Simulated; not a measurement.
### How much does Zn in W(100), 2x2 scatter?

The cell holds 72 atoms: 71 W and 1 Zn. Its edges and angles: a = 6.330 Å, b = 6.330 Å, c = 28.483 Å, α = 90.0°, β = 90.0°, γ = 90.0°. It derives from W. Regions: lead, 40 atoms (40 W); scattering region, 32 atoms (31 W and 1 Zn). The structure is stacked along c, and the current runs across the ab planes.

* method: plane-wave DFT, PBE, PAW files; ballistic transport by layer matching (Landauer), zero bias; PAW set soft_1 (and 1 further level or step)
* program: unnamed code
* settings of one run: cutoff 420 eV, 4×4×1 k-mesh, Fermi-Dirac occupations, smearing width 0.1 eV, face W(100), defect Zn, site substitutional, lateral cell 2x2, PAW set soft 1
* cost: 1 run, 7.6 min in all on 4 threads of Arm Neoverse V2, shared host (the runs of this entry)
* notes: Spin-orbit coupling is left out, which matters for W.
* share of channels that pass, rigid: 0.596
* area resistance, rigid: 0.670 fΩ m²
* resistivity per at.% from the area resistance, times 3/4, rigid: 12.7 µΩ cm

The plane of defects adds 0.67 fΩ m². Scaled to one atomic per cent that is 17 µΩ cm as it stands and 13 with the factor 3/4 for isotropic scattering on a spherical Fermi surface; with the reflection in place of the resistance taken as linear in the density it would be 7.6. These are rough estimates of the dilute value, not bounds. One Zn in each 2x2 cell reflects 40 % of the lead's channels.

[Hosts, paths, dates, database ids (printed as entryN), source tags and the programs' standing remarks are cut or masked in the printed files.]
